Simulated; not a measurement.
Computed results, one entry a study.

```xyz
4
Lattice="4.364 0.000 0.000 -2.182 3.779 0.000 0.000 0.000 12.470" Properties=species:S:1:pos:R:3 pbc="T T T" subject="CsTl: relaxing a made-up structure" method="DFT, PBE, plane-wave PAW, files of the set soft_1, scalar-relativistic, no spin, cell and ions relaxed at zero pressure; PAW set soft_1" program="unnamed code" settings="cutoff 420 eV, 6×6×2 k-mesh, Fermi-Dirac occupations, smearing width 0.05 eV, PAW set soft 1" cost="1 run, 12 s in all on 4 threads of Intel Xeon 6975P-C (Granite Rapids), shared host (the runs of this entry)" notes="Spin-orbit coupling is left out, which can matter for elements this heavy." space_group_relaxed="P6_3/mmc" conventional_cell="a = 4.364, b = 4.364, c = 12.470 Å; α = 90.0°, β = 90.0°, γ = 120.0°" volume_per_atom="51.40 Å³ (guess 83.75)"
Tl    0.000    0.000    6.235
Tl    0.000    0.000    0.000
Cs    2.182    1.260    9.352
Cs    0.000    2.519    3.117
```

[Logs are printed without paths, hosts, clocks, repeated set-up lines and the standing remarks that a program may print on its own settings, such as how far it seeks lower states.]

[Hosts, paths, dates, database ids (printed as entryN), source tags and the programs' standing remarks are cut or masked in the printed files.]
